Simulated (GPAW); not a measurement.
## wurtzite (GaN)₁₋ₓ(AlN)ₓ at x = 1: the N K absorption edge

Aim: the N K edge in wurtzite (GaN)₁₋ₓ(AlN)ₓ at x = 1, one member of a composition series.

Method: X-ray absorption from dipole matrix elements to empty bands, plane-wave PAW LDA, in GPAW 26.7.0.

Most raw output is cut from this account.

**1. Starting point**

Symmetry: P6_3mc, No. 186, hexagonal system. The conventional cell has a = 3.112 Å, b = 3.112 Å, c = 4.982 Å, α = 90.00°, β = 90.00°, γ = 120.00°. Al has 4 N at 1.89 Å nearest. Nearest to N lie 4 Al at 1.89 Å. 16-atom wurtzite cell, 8 of 8 Ga sites taken by Al at random, lattice constants typed for the ends and interpolated (Vegard). Farther neighbours and most contacts between anions are not listed.

Coordinates:

```cif
data_structure
_symmetry_space_group_name_H-M 'P6_3mc'
_symmetry_Int_Tables_number 186
_cell_length_a 3.1120
_cell_length_b 3.1120
_cell_length_c 4.9820
_cell_angle_alpha 90.000
_cell_angle_beta 90.000
_cell_angle_gamma 120.000
_cell_volume 41.78
loop_
_atom_site_label
_atom_site_type_symbol
_atom_site_symmetry_multiplicity
_atom_site_Wyckoff_symbol
_atom_site_fract_x
_atom_site_fract_y
_atom_site_fract_z
_atom_site_occupancy
Al1 Al 2 b 0.66667 0.33333 0.00000 1
N1 N 2 b 0.33333 0.66667 0.88006 1
```

**2. Relaxation**

Bond lengths around the absorber set the edge shape, so the atoms are relaxed before any spectrum.

File relax.py:

```python
import numpy as np
from ase import Atoms
from ase.parallel import parprint, paropen
from gpaw import GPAW, PW, FermiDirac, Mixer, MixerDif, setup_paths
from ase.optimize import BFGS

atoms = Atoms('AlNAlNAlNAlNAlNAlNAlNAlN',
    cell=[[6.224, 0, 0],
     [0, 5.390142, 0],
     [0, 0, 4.982]],
    scaled_positions=[[0, 0, 0],
     [0, 0.333333, 0.119938],
     [0, 0.333333, 0.5],
     [0, 0, 0.619938],
     [0.25, 0.5, 0],
     [0.25, 0.833333, 0.119938],
     [0.25, 0.833333, 0.5],
     [0.25, 0.5, 0.619938],
     [0.5, 0, 0],
     [0.5, 0.333333, 0.119938],
     [0.5, 0.333333, 0.5],
     [0.5, 0, 0.619938],
     [0.75, 0.5, 0],
     [0.75, 0.833333, 0.119938],
     [0.75, 0.833333, 0.5],
     [0.75, 0.5, 0.619938]],
    pbc=True)
atoms.calc = GPAW(legacy_gpaw=True, mode=PW(500, force_complex_dtype=True), xc='LDA', setups={},
    kpts={'size': (3, 3, 4), 'gamma': True}, occupations=FermiDirac(0.08),
    charge=0, mixer=Mixer(0.1, 5, 50), maxiter=150,
    convergence={'density': 0.0001, 'eigenstates': 1e-6}, txt='relax.txt')
steps = []
opt = BFGS(atoms, logfile='-')
opt.attach(lambda: steps.append([atoms.get_potential_energy(), float(np.linalg.norm(atoms.get_forces(), axis=1).max())]))
done = opt.run(fmax=0.05, steps=30)
out = dict(done=bool(done), steps=steps, frac=atoms.get_scaled_positions().tolist())
import json
with paropen('out.json', 'w') as f:
    json.dump(out, f)
```

Run with:

```
$ OMP_NUM_THREADS=1 mpirun -n 4 gpaw python relax.py
```

The job ended after 32 s (4 MPI ranks of Arm Neoverse V1, shared host; peak memory 0.27 GiB).

In 2 steps the energy fell by 4 meV (energies extrapolated to zero smearing) and the largest force to 0.016 eV/Å. No atom moved by more than 0.005 Å.

**3. The field without a hole**

The ground state comes first: it tells whether the system has a gap, which decides how the excited electron is treated.

File scf.py:

```python
import numpy as np
from ase import Atoms
from ase.parallel import parprint, paropen
from gpaw import GPAW, PW, FermiDirac, Mixer, MixerDif, setup_paths
from gpaw.test import gen
setup_paths.insert(0, '.')
gen('N', name='nch1s', xcname='LDA', corehole=(1, 0, 0), write_xml=True)
from gpaw.mpi import world
world.barrier()

atoms = Atoms('AlNAlNAlNAlNAlNAlNAlNAlN',
    cell=[[6.224, 0, 0],
     [0, 5.390142, 0],
     [0, 0, 4.982]],
    scaled_positions=[[0, 0.9999632, 0.0009048],
     [0, 0.3331413, 0.118979],
     [0, 0.3333323, 0.5008833],
     [0, 0.9999946, 0.6190664],
     [0.249999, 0.4999673, 0.0009026],
     [0.250012, 0.8331349, 0.1189792],
     [0.2499991, 0.8333282, 0.5008819],
     [0.2500119, 0.4999973, 0.6190686],
     [0.5, 0.9999691, 0.0009008],
     [0.5, 0.333138, 0.1189803],
     [0.5, 0.3333264, 0.5008793],
     [0.5, 0.9999981, 0.6190675],
     [0.750001, 0.4999673, 0.0009026],
     [0.749988, 0.8331349, 0.1189792],
     [0.7500009, 0.8333282, 0.5008819],
     [0.7499881, 0.4999973, 0.6190686]],
    pbc=True)
atoms.calc = calc = GPAW(legacy_gpaw=True, mode=PW(500, force_complex_dtype=True), xc='LDA', setups={1: 'nch1s'},
    kpts={'size': (4, 5, 5), 'gamma': True}, occupations=FermiDirac(0.05),
    charge=0, mixer=Mixer(0.1, 5, 50), maxiter=150,
    convergence={'density': 0.0001, 'eigenstates': 1e-6}, txt='scf.txt')
energy = atoms.get_potential_energy() + calc.get_reference_energy()
ef = calc.get_fermi_level()
out = dict(energy=energy, fermi=ef, forces=atoms.get_forces().tolist())
parprint(f'all-electron energy {energy:.4f} eV, Fermi level {ef:.4f} eV')
ev = np.array([[calc.get_eigenvalues(k, s) for k in range(len(calc.get_ibz_k_points()))] for s in range(calc.get_number_of_spins())])
out['homo'], out['lumo'], out['counts'] = ev[ev < ef].max(), ev[ev > ef].min(), sorted(set((ev < ef).sum((0, 2)).tolist()))
out['filled'] = (ev[:, 0] < ef).sum(1).tolist()
import json
with paropen('out.json', 'w') as f:
    json.dump(out, f)
```

Run with:

```
$ OMP_NUM_THREADS=1 mpirun -n 4 gpaw python scf.py
```

The job ended after 44 s (4 MPI ranks; peak memory 0.29 GiB).

The mesh shows a gap of 4.16 eV. The excited electron is kept all the same, so that all members of the series, with or without a gap, are treated alike.

**4. Reference energy of the cell**

The photon energy needs a difference of total energies, so the cell and mesh of the coming hole run are first run without a hole.

scf.py, as its differences from that of step 3:

```diff
@@ -32,3 +32,3 @@
 atoms.calc = calc = GPAW(legacy_gpaw=True, mode=PW(500, force_complex_dtype=True), xc='LDA', setups={1: 'nch1s'},
-    kpts={'size': (4, 5, 5), 'gamma': True}, occupations=FermiDirac(0.05),
+    kpts={'size': (3, 3, 3), 'gamma': True}, occupations=FermiDirac(0.02),
     charge=0, mixer=Mixer(0.1, 5, 50), maxiter=150,
```

Run time: 15 s. Hardware: 4 MPI ranks; peak memory 0.23 GiB; 58 s of CPU time.

Reference energy: -64520.709 eV with the cores included.

**5. Spectrum with XCH, N atom 2**

The holes are 5.0 Å apart. In GPAW the data set carries the hole's charge, so charge=0 means a charged cell and charge=-1 a neutral one. The excited electron is kept in the cell, where it fills the lowest empty states and screens the hole. After the field has converged, empty bands are computed with the density fixed and the dipole matrix elements are summed.

The absorber has 3 Al at 1.89 Å and 1 Al at 1.90 Å (tetrahedral).

File xas.py:

```python
import numpy as np
from ase import Atoms
from ase.parallel import parprint, paropen
from gpaw import GPAW, PW, FermiDirac, Mixer, MixerDif, setup_paths
from gpaw.test import gen
setup_paths.insert(0, '.')
gen('N', name='fch1s', xcname='LDA', corehole=(1, 0, 1), write_xml=True)
from gpaw.mpi import world
world.barrier()

atoms = Atoms('AlNAlNAlNAlNAlNAlNAlNAlN',
    cell=[[6.224, 0, 0],
     [0, 5.390142, 0],
     [0, 0, 4.982]],
    scaled_positions=[[0, 0.9999632, 0.0009048],
     [0, 0.3331413, 0.118979],
     [0, 0.3333323, 0.5008833],
     [0, 0.9999946, 0.6190664],
     [0.249999, 0.4999673, 0.0009026],
     [0.250012, 0.8331349, 0.1189792],
     [0.2499991, 0.8333282, 0.5008819],
     [0.2500119, 0.4999973, 0.6190686],
     [0.5, 0.9999691, 0.0009008],
     [0.5, 0.333138, 0.1189803],
     [0.5, 0.3333264, 0.5008793],
     [0.5, 0.9999981, 0.6190675],
     [0.750001, 0.4999673, 0.0009026],
     [0.749988, 0.8331349, 0.1189792],
     [0.7500009, 0.8333282, 0.5008819],
     [0.7499881, 0.4999973, 0.6190686]],
    pbc=True)
atoms.calc = calc = GPAW(legacy_gpaw=True, mode=PW(500, force_complex_dtype=True), xc='LDA', setups={1: 'fch1s'},
    kpts={'size': (3, 3, 3), 'gamma': True}, occupations=FermiDirac(0.04),
    charge=-1, mixer=Mixer(0.1, 5, 50), maxiter=150,
    convergence={'density': 0.0001, 'eigenstates': 1e-6}, txt='scf.txt')
energy = atoms.get_potential_energy() + calc.get_reference_energy()
ef = calc.get_fermi_level()
out = dict(energy=energy, fermi=ef, forces=atoms.get_forces().tolist())
parprint(f'all-electron energy {energy:.4f} eV, Fermi level {ef:.4f} eV')
ev = np.array([[calc.get_eigenvalues(k, s) for k in range(len(calc.get_ibz_k_points()))] for s in range(calc.get_number_of_spins())])
out['homo'], out['lumo'], out['counts'] = ev[ev < ef].max(), ev[ev > ef].min(), sorted(set((ev < ef).sum((0, 2)).tolist()))
out['filled'] = (ev[:, 0] < ef).sum(1).tolist()

from ase.units import Ha
from gpaw.xas import dipole_matrix_elements
nb = int(calc.get_number_of_electrons() / 2) + 87
top, nb = nb, nb + 8 + nb // 12
nscf = calc.fixed_density(kpts={'size': (4, 4, 5), 'gamma': True}, nbands=nb,
    convergence={'bands': top, 'eigenstates': 5e-3}, maxiter=60, txt='nscf.txt')
cell = atoms.cell.array
ops = [cell.T @ U.T @ np.linalg.inv(cell.T) for U in nscf.wfs.kd.symmetry.op_scc]
filled = [32]  # bands filled in the ground state, by spin
E = np.arange(-6, 30, 0.1)
fwhm = np.interp(E, [4, 25], [0.9, 3.5])
Y, X, zero, highest = 0, 0, 1e9, 1e9
for spin in range(nscf.get_number_of_spins()):
    wfs = nscf.wfs
    mine = wfs.bd.get_slice()  # this rank's bands
    A = dipole_matrix_elements(wfs.setups[1])
    eps = np.zeros((wfs.kd.nibzkpts, nb))
    d = np.zeros((3, A.shape[1], wfs.kd.nibzkpts, nb), complex)
    for kpt in wfs.kpt_u:
        if kpt.s == spin and 1 in kpt.P_ani:
            eps[kpt.k, mine] = kpt.eps_n * Ha
            d[:, :, kpt.k, mine] = (kpt.weight * wfs.nspins / 2) ** 0.5 * np.inner(A, kpt.P_ani[1])
    world.sum(eps)
    world.sum(d)
    T = np.einsum('amkn,bmkn->abkn', d, d.conj()).real
    T = sum(np.einsum('ai,ijkn,bj->abkn', R, T, R) for R in ops) / len(ops)
    empty = np.ones_like(eps, bool) & (np.arange(nb) >= filled[spin])
    zero, highest = min(zero, eps[empty].min()), min(highest, eps[:, top - 1].min())
    lines = [(eps, T, empty)] if spin == 0 else lines + [(eps, T, empty)]
for eps, T, empty in lines:
    f = np.einsum('aakn->akn', T).reshape(3, -1)
    x = eps.ravel() - zero
    w = np.interp(x, E, fwhm) / 2.35482
    g = np.exp(-0.5 * ((E[:, None] - x) / w) ** 2) / (w * (2 * np.pi) ** 0.5)
    Y = Y + (f * empty.ravel()) @ g.T
    X = X + (f * ~empty.ravel()) @ g.T
out.update(E=E.round(2).tolist(), xas=Y.tolist(), xes=X.tolist(), zero=zero, valid=highest - zero, nk=len(eps), nb=nb)
for i in range(0, len(E), 10):
    parprint(f'{E[i]:7.2f}', *(f'{v:10.3e}' for v in Y[:, i]))
import json
with paropen('out.json', 'w') as f:
    json.dump(out, f)
```

Run with:

```
$ OMP_NUM_THREADS=1 mpirun -n 4 gpaw python xas.py
```

Wall time 1.8 min (4 MPI ranks); peak memory 0.39 GiB; 7.3 min of CPU time.

The N K spectrum, N atom 2, excited-electron core hole (neutral cell) (energy from the bottom of the conduction band, which holds the excited electron; intensity scaled to a mean of 1 over the first 20 eV; polarised curves are means over the symmetry-equivalent atoms):

| E (eV) | isotropic | ε ⊥ c | ε ∥ c |
| --- | --- | --- | --- |
| -2.0 | 0.00 | 0.00 | 0.00 |
| -1.0 | 0.00 | 0.00 | 0.00 |
| 0.0 | 0.01 | 0.01 | 0.00 |
| 1.0 | 0.30 | 0.28 | 0.33 |
| 2.0 | 1.77 | 1.73 | 1.85 |
| 3.0 | 1.50 | 1.44 | 1.63 |
| 4.0 | 1.56 | 1.78 | 1.13 |
| 5.0 | 2.25 | 2.37 | 2.00 |
| 6.0 | 1.60 | 1.54 | 1.72 |
| 7.0 | 2.05 | 1.80 | 2.56 |
| 8.0 | 1.35 | 1.28 | 1.47 |
| 9.0 | 0.67 | 0.80 | 0.42 |
| 10.0 | 0.61 | 0.73 | 0.35 |
| 11.0 | 0.68 | 0.71 | 0.61 |
| 12.0 | 0.53 | 0.48 | 0.65 |
| 13.0 | 0.38 | 0.33 | 0.47 |
| 14.0 | 0.43 | 0.42 | 0.44 |
| 15.0 | 0.49 | 0.48 | 0.49 |
| 16.0 | 0.52 | 0.49 | 0.59 |
| 17.0 | 0.70 | 0.66 | 0.78 |
| 18.0 | 0.93 | 0.93 | 0.93 |
| 19.0 | 1.06 | 1.11 | 0.97 |
| 20.0 | 1.12 | 1.19 | 0.98 |
| 21.0 | 1.14 | 1.20 | 1.01 |
| 22.0 | 1.07 | 1.09 | 1.02 |
| 23.0 | 0.90 | 0.86 | 0.96 |

Main maxima below 23 eV (height): 2.3 eV (1.95), 4.8 eV (2.31), 7.1 eV (2.05), 10.9 eV (0.68) and 20.8 eV (1.14). A K edge sees empty p states on the absorber.

The total-energy difference is 403.58 eV. One term is added: -7.76 eV, since the hole is spin-paired here and a spin-polarised one costs that much less in the free atom (computed apart). The photon energy is then 395.82 eV. The functional leaves an error in such absolute values: in the free atom LDA prices this hole 3.5 eV below PBE (computed apart), and PBE is itself good to a few eV.

**6. What came out**

| Item | Value |
| --- | --- |
| absorber and edge | N K, atom 2 of the ground-state input (counted from 1) |
| surroundings | 3 Al at 1.89 Å and 1 Al at 1.90 Å (tetrahedral) |
| highest intensity below 16 eV | 4.8 eV above the zero, height 2.31 |
| photon energy of the zero, with the added terms | 395.8 eV (raw 403.6 eV; LDA puts this hole about 4 eV below PBE, itself good to a few eV) |

**Reading.** The N K edge of atom 2, with 3 Al at 1.89 Å and 1 Al at 1.90 Å (tetrahedral), has its highest intensity of the first 16 eV at 4.8 eV above the zero, near 401 eV in photon energy (LDA puts this hole about 4 eV below PBE, itself good to a few eV), 2.3 times the mean level of the first 20 eV (Gaussian full width 0.9 eV up to 4 eV, rising linearly to 3.5 eV at 25 eV). At the N K edge of atom 2 polarisation matters most near 4.5 eV, where the curves differ by 1.0 on this scale. The holes are only 5.0 Å apart, so the shape is probably not converged with cell size; no larger cell was run here. The mesh is coarse (0.29 Å⁻¹ between points), so small maxima may be mesh ripples. Lifetime broadening is put in by hand, and intensities beyond about 20 eV depend on it and on the partial waves.

[Logs are printed without paths, hosts, clocks, repeated set-up lines and the standing remarks that a program may print on its own settings, such as how far it seeks lower states.]

[Hosts, paths, dates, database ids (printed as entryN), source tags and the programs' standing remarks are cut or masked in the printed files.]

[Lists of maxima count a maximum above −3 eV only where it reaches 4 % of the highest in the window and stands out from its surroundings by 2 % of it (1.5 % where it reaches 55 %); shoulders and weaker maxima are passed over, and of the rest the first, up to two pre-edge ones and the few strongest are named.]
